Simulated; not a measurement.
# What KTaSe3 (built on the sites of a database entry of KTaO3) distorts into, part 2 of 2

Which phase does KTaSe3 (built on the sites of a database entry of KTaO3) fall into along its unstable mode, and how much energy does it gain?

DFT LDA, scalar-relativistic, plane waves, PAW.

So far, highest frequency on the path or at a solved wavevector (cm⁻¹): step 2 (response at finite wavevector) 304. Also lowest frequency on the path (cm⁻¹): step 2 -50.9.

The structure was built from a prototype and need not be the compound's stable phase.

### 5. Energy along the mode, all amplitudes (two of the runs are shown above)

An imaginary frequency means negative curvature, so the energy should fall and then rise again as anharmonic terms take over.

Numbers from this step:

```yaml
depth_at_the_lowest_point_sampled: 17.77 meV/atom
largest_atomic_shift_at_that_point: 0.45 Å
```

The energy from the parent by largest atomic shift:

```
largest atomic shift (Å)  energy from the parent (meV/atom)
                   0.000                                  0
                   0.040                             -0.144
                   0.080                             -0.591
                   0.140                              -1.92
                   0.220                              -5.33
                   0.320                              -11.9
                   0.450                              -17.8
                   0.600                              -14.4
```

Displacement at unit largest shift by atom:

```csv
atom,x (Å),y (Å),z (Å),size
K1,0.00,0.00,0.00,0.00
K2,0.00,0.00,0.00,0.00
Ta3,0.00,0.00,0.00,0.00
Ta4,0.00,0.00,0.00,0.00
Se5,0.00,0.00,0.00,0.00
Se6,0.00,0.00,0.00,0.00
Se7,0.00,0.00,-1.00,1.00
Se8,0.00,0.00,1.00,1.00
Se9,0.00,-1.00,0.00,1.00
Se10,0.00,1.00,0.00,1.00
```

The lowest of the steps tried is at 0.45 Å, 17.8 meV/atom below the parent; the bottom of the well need not coincide with a step.

### 6. Relaxing from the distorted cell

Starting from the lowest point found, all atoms and the cell are let go, so that strain and other modes of the same symmetry can join in.

input.yaml

```yaml
crystal:
  lattice:
    - [4.9981413134, 4.9981413134, 0.0]
    - [4.9981413134, 0.0, 4.9981413134]
    - [4.9981413134, 0.0, -4.9981413134]
  atoms:
    - { symbol: K, position: [0.5, 0.25, 0.75] }
    - { symbol: K, position: [0.5, 0.75, 0.25] }
    - { symbol: Ta, position: [0.0, 0.0, 0.0] }
    - { symbol: Ta, position: [0.0, 0.5, 0.5] }
    - { symbol: Se, position: [0.0, 0.75, 0.75] }
    - { symbol: Se, position: [0.0, 0.25, 0.25] }
    - { symbol: Se, position: [0.5, 0.7049832656, 0.7950167344] }
    - { symbol: Se, position: [0.5, 0.2950167344, 0.2049832656] }
    - { symbol: Se, position: [-0.0900334688, 0.7950167344, 0.2950167344] }
    - { symbol: Se, position: [0.0900334688, 0.2049832656, 0.7049832656] }
kpoints:
  mp_grid: { grid: [6, 6, 6] }
hamiltonian:
  xc: lda
scf:
  occupations: { method: methfessel_paxton, width: 0.15 }
output:
  forces: true
  stress: true
  eigenvalues: true
relax:
  adjacent_minimum: "off"
  f_tol: 0.002
  max_steps: 120
  cell: { stress_tol: 0.03 }
```

Launch:

```sh
> dft run input.yaml --threads 8 --pin off --max-ram 14336MiB --backend cpu --events-out ev --progress --plain --runs-dir out
```

Numbers of over 12 decimals in the logs are rounded to 6 here.

The program printed:

```text
[...]
Crystal: 10 atoms, lattice volume = 249.721 Å³
Basis set: ecut = 420 eV, 4909 PW (Γ)
Bands: 84, of which v1, the nominal top of the filled ones, is band 70 counted from 1 (69 counted from 0)
Symmetry: 16 space group operations
[...]
k-points: 30 of 216
[...]
SCF iter   1: F=—  HF=-54665.267690 eV  |F-HF|=—  |Δ(HF+E_count)|=         —  Δρ=6.07e-3  dr2=1.22e-1  ethr=1.77e-3  ⟨swp⟩=6.2  Hψ=8956  notcnv=0  defer=3
[...]
SCF iter   7: F=-54665.250492 eV  HF=-54665.250492 eV  |F-HF|=1.27e-9  |Δ(HF+E_count)|=   5.40e-9  S|Δr|=    0.00e0  Δρ=9.09e-7  dr2=1.90e-9  ethr=2.68e-11  ⟨swp⟩=2.8  Hψ=7609  notcnv=0
SCF 1 converged in 7 iterations: F = -54665.250492 eV  dr2 = 1.90e-9
[...]
relax step   1: F+E_penalty+E_count = -54665.25049242 eV  Δ(F+E_penalty+E_count) = +0.000e0 eV  max|allowed force component| = 5.377e-2 eV/Å  Δτ_max = 0.0000 Å  P = -1.408 GPa  Ω = 249.721 Å³  (7 SCF iters, dr2 threshold 1.00e-7 eV, accepted)
Crystal: 10 atoms, lattice volume = 241.637 Å³
Basis set: ecut = 420 eV, 4733 PW (Γ)
[...]
SCF iter   6: F=-54665.339064 eV  HF=-54665.339065 eV  |F-HF|=6.52e-7  |Δ(HF+E_count)|=   2.38e-6  S|Δr|=    0.00e0  Δρ=1.05e-5  dr2=7.06e-7  ethr=7.14e-10  ⟨swp⟩=4.8  Hψ=11054  notcnv=0
SCF 2 converged in 6 iterations: F = -54665.339064 eV  dr2 = 7.06e-7
[...]
relax step   2: F+E_penalty+E_count = -54665.33906440 eV  Δ(F+E_penalty+E_count) = -8.857e-2 eV  max|allowed force component| = 1.804e-1 eV/Å  Δτ_max = 0.0527 Å  P = +0.706 GPa  Ω = 241.637 Å³  energy of the carried Pulay correction = +1.285e-3 eV  (6 SCF iters, dr2 threshold 1.00e-6 eV, accepted)
Crystal: 10 atoms, lattice volume = 239.072 Å³
Basis set: ecut = 420 eV, 4677 PW (Γ)
[...]
SCF iter   6: F=-54665.420417 eV  HF=-54665.420417 eV  |F-HF|=7.30e-7  |Δ(HF+E_count)|=   8.65e-7  S|Δr|=    0.00e0  Δρ=1.11e-5  dr2=7.84e-7  ethr=7.14e-10  ⟨swp⟩=6.0  Hψ=10608  notcnv=0
SCF 3 converged in 6 iterations: F = -54665.420417 eV  dr2 = 7.84e-7
relax step   3: F+E_penalty+E_count = -54665.42041654 eV  Δ(F+E_penalty+E_count) = -8.135e-2 eV  max|allowed force component| = 8.031e-2 eV/Å  Δτ_max = 0.1472 Å  P = +0.320 GPa  Ω = 239.072 Å³  energy of the carried Pulay correction = +1.702e-3 eV  (6 SCF iters, dr2 threshold 1.00e-6 eV, accepted)
[...]
relax step   4: F+E_penalty+E_count = -54665.44421940 eV  Δ(F+E_penalty+E_count) = -2.380e-2 eV  max|allowed force component| = 6.689e-2 eV/Å  Δτ_max = 0.1465 Å  P = -0.268 GPa  Ω = 236.346 Å³  energy of the carried Pulay correction = +2.150e-3 eV  (7 SCF iters, dr2 threshold 1.00e-6 eV, accepted)
[...]
relax step   5: F+E_penalty+E_count = -54665.44618456 eV  Δ(F+E_penalty+E_count) = -1.965e-3 eV  max|allowed force component| = 2.202e-5 eV/Å  Δτ_max = 0.0023 Å  P = +0.168 GPa  Ω = 235.053 Å³  energy of the carried Pulay correction = +2.364e-3 eV  (6 SCF iters, dr2 threshold 6.26e-7 eV, accepted)
[...]
relax step   6: F+E_penalty+E_count = -54665.44678661 eV  Δ(F+E_penalty+E_count) = -6.020e-4 eV  max|allowed force component| = 1.653e-2 eV/Å  Δτ_max = 0.0298 Å  P = -0.015 GPa  Ω = 236.472 Å³  energy of the carried Pulay correction = +2.129e-3 eV  (8 SCF iters, dr2 threshold 1.77e-7 eV, accepted)
[...]
relax step   7: F+E_penalty+E_count = -54665.44725212 eV  Δ(F+E_penalty+E_count) = -4.655e-4 eV  max|allowed force component| = 1.002e-3 eV/Å  Δτ_max = 0.0124 Å  P = +0.001 GPa  Ω = 236.045 Å³  energy of the carried Pulay correction = +2.199e-3 eV  (7 SCF iters, dr2 threshold 1.71e-8 eV, accepted)
[...]
SCF iter   6: F=-54665.445584 eV  HF=-54665.445584 eV  |F-HF|=7.28e-12  |Δ(HF+E_count)|=  5.82e-11  S|Δr|=    0.00e0  Δρ=9.08e-8  dr2=2.79e-11  ethr=1.00e-12  ⟨swp⟩=3.9  Hψ=11539  notcnv=0
SCF 8 converged in 6 iterations: F = -54665.445584 eV  dr2 = 2.79e-11
relax step   8: F+E_penalty+E_count = -54665.44558420 eV  Δ(F+E_penalty+E_count) = +1.668e-3 eV  max|allowed force component| = 9.442e-4 eV/Å  Δτ_max = 0.0000 Å  P = -0.003 GPa  Ω = 236.045 Å³  stress off target by 8.40e-3 GPa  SCF on the basis re-selected at this cell (its energy is not comparable with the rows above)  (6 SCF iters)
basis re-selected at this cell: Δ(F+E_penalty+E_count) = +1.668e-3 eV, ΔP = -0.004 GPa vs the last step (what re-selecting the basis moved, of the pressure what is left beyond the Pulay correction that the steps carried, after the strain that the cell walked since its last selection, with what the two solves' SCF thresholds leave and, on support functions, any second-order correction that the steps lacked; it is no m [...]
SCF converged after 6 iterations
[...]
Free energy (F): -54665.445584 eV
[...]
Internal energy: -54665.453786 eV  (E = F + TS)
E sigma→0 (E₀):  -54665.447635 eV
Entropy (-TS):   0.008202 eV (0.820 meV/atom)
Fermi energy:    8.987286 eV
[...]
--- Forces (eV/Å), atoms counted from 1 ---
  atom   1  K     -0.00000000    -0.00000000     0.00000000
  atom   2  K     -0.00000000     0.00000000     0.00000000
  atom   3  Ta    -0.00000000     0.00000000    -0.00000000
  atom   4  Ta    -0.00000000     0.00000000    -0.00000000
  atom   5  Se     0.00000000     0.00000000    -0.00000000
  atom   6  Se     0.00000000    -0.00000000     0.00000000
  atom   7  Se     0.00000000     0.00000000    -0.00094424
  atom   8  Se     0.00000000     0.00000000     0.00094424
  atom   9  Se     0.00000000    -0.00094424     0.00000000
  atom  10  Se     0.00000000     0.00094424     0.00000000
  max |Σ_I F_I| component: 8.67e-19 eV/Å
--- Stress (GPa, compression-positive) ---
        0.006813      -0.000000       0.000000
       -0.000000      -0.008401       0.000000
        0.000000       0.000000      -0.008401
  P = ⅓ Tr σ = -0.0033 GPa (-0.033 kbar)
--- Band table (eV; the first three rows and the last of 30) ---
  k-point 0: bands = [... 66 lower, 8.1484, 8.5641, 8.8097, 9.1775, 9.1775, 9.5144, 9.5144, 9.9009, ... 10 higher]
  k-point 1: bands = [... 66 lower, 8.3383, 8.5695, 8.7119, 8.7517, 9.4435, 9.4618, 9.6031, 10.4121, ... 10 higher]
  k-point 2: bands = [... 66 lower, 8.2422, 8.2791, 8.6201, 8.6717, 9.6780, 9.7299, 10.1314, 10.7467, ... 10 higher]
  k-point 29: bands = [... 66 lower, 7.3582, 7.4595, 8.8262, 9.1129, 9.1129, 9.8216, 10.7542, 10.7542, ... 10 higher]
--- Relaxed structure (7 steps of the walk, 7 accepted, 1 SCFs on fresh bases) ---
  F+E_penalty+E_count = -54665.44558420 eV   max|allowed force component| = 9.442e-4 eV/Å   (the final SCF, on the basis selected at the relaxed cell)
  cell:  # Å, volume = 236.0454 Å³
    - [5.171095, 4.777400, 0]
    - [5.171095, 0, 4.777400]
    - [5.171095, 0, -4.777400]
  atoms:
    - { symbol: K, position: [0.500000, 0.25, 0.75] }
    - { symbol: K, position: [0.500000, 0.75, 0.25] }
    - { symbol: Ta, position: [-2.0824422926891086e-19, 3.817810869930031e-19, -1.735368577240923e-19] }
    - { symbol: Ta, position: [-2.0824422926891071e-19, 0.5, 0.5] }
    - { symbol: Se, position: [-2.0824422926891071e-19, 0.75, 0.75] }
    - { symbol: Se, position: [-2.082442292689103e-19, 0.25, 0.25] }
    - { symbol: Se, position: [0.500000, 0.671846, 0.828154] }
    - { symbol: Se, position: [0.500000, 0.328154, 0.171846] }
    - { symbol: Se, position: [-0.156308, 0.828154, 0.328154] }
    - { symbol: Se, position: [0.156308, 0.171846, 0.671846] }
```

It took 16 s on 8 threads of AMD EPYC 9R45 (Zen 5), shared host; peak memory 1.5 GiB.

The steps of the relaxation:

```
step  energy less that of the first step (eV)  largest force component (eV/Å)  pressure (GPa)  volume (Å³)
   1                                   0.0000                          0.0538           -1.41       249.72
   2                                  -0.0886                          0.1804            0.71       241.64
   3                                  -0.1699                          0.0803            0.32       239.07
   4                                  -0.1937                          0.0669           -0.27       236.35
   5                                  -0.1957                          0.0000            0.17       235.05
   6                                  -0.1963                          0.0165           -0.01       236.47
   7                                  -0.1968                          0.0010            0.00       236.05
  8*                                  -0.1951                          0.0009            0.00       236.05
```

Relaxation steps marked * repeat the geometry before them on a plane-wave basis chosen anew for their cell, so energy and pressure can jump there.

The run keeps the 16 symmetry operations that it works with, so distortions that break them were not tested.

```
conventional cell, symmetrised  before   after  change
                         a (Å)   7.068   6.756  -4.4 %
                         b (Å)   7.068   6.756  -4.4 %
                         c (Å)   9.996  10.342  +3.5 %
              volume (Å³/atom)   24.97   23.60  -5.5 %
```

The atoms that moved most (Å, as changes of fractional coordinates times the final cell):

| atom | dx | dy | dz | length |
| --- | --- | --- | --- | --- |
| Se10 | 0.000 | 0.317 | 0.000 | 0.317 |
| Se9 | 0.000 | -0.317 | 0.000 | 0.317 |
| Se8 | 0.000 | 0.000 | 0.317 | 0.317 |
| Se7 | 0.000 | 0.000 | -0.317 | 0.317 |

The relaxed structure:

```
K Ta Se
1.0
     5.17109    4.77740    0.00000
     5.17109    0.00000    4.77740
     5.17109    0.00000   -4.77740
K Ta Se
2 2 6
Cartesian
  7.7566 2.3887 -2.3887
  7.7566 2.3887 2.3887
  0.0000 0.0000 0.0000
  5.1711 0.0000 0.0000
  7.7566 0.0000 0.0000
  2.5855 0.0000 0.0000
  10.3422 2.3887 -0.7467
  5.1711 2.3887 0.7467
  5.1711 -0.7467 2.3887
  5.1711 0.7467 -2.3887
```

This step gave:

| Property | Result |
| --- | --- |
| pressure | -0.003330 GPa |
| volume per atom | 23.60 Å³ |

The distorted start has space group I4/mcm; the relaxation ends in I4/mcm.

### 7. Summary of results

```yaml
unstable_mode_of_the_parent: q = (-0.5, -0.5, -0.5), 51i cm⁻¹
depth_at_the_lowest_point_sampled: 17.8 meV/atom
largest_atomic_shift_at_that_point: 0.45 Å
space_group_reached_within_0p01_a: I4/mcm
energy_gained_over_the_parent_first_relaxation_on_the_mesh_of_the_frozen_mode: 37.6 meV/atom
volume_per_atom_phase_reached: 23.6 Å³
```

In words: Along this mode the structure falls into I4/mcm, 37.6 meV/atom below the parent. At the parent's cell the well is 17.77 meV/atom deep on the steps tried, with its lowest point at a shift of 0.45 Å. Relaxing atoms and cell changes the gain by +19.86 meV/atom against the lowest step (energies at zero smearing). The modes of the phase reached were not computed on this path. Of the 4 patterns followed to their end from this parent, this one reaches the lowest energy. Each path keeps the symmetry of its pattern, so a lower phase may lie along a pattern not tried. With no gap, or one that is small against the smearing, the frequencies hang on the k mesh and the smearing, most of all near Kohn anomalies. Spin-orbit coupling is left out, which can matter for the heavy elements here. The starting cell was built on a prototype and not taken from a measurement, so the phase need not exist.

[Logs are printed without paths, hosts, clocks, repeated set-up lines and the standing remarks that a program may print on its own settings, such as how far it seeks lower states.]

[Hosts, paths, dates, database ids (printed as entryN), source tags and the programs' standing remarks are cut or masked in the printed files.]
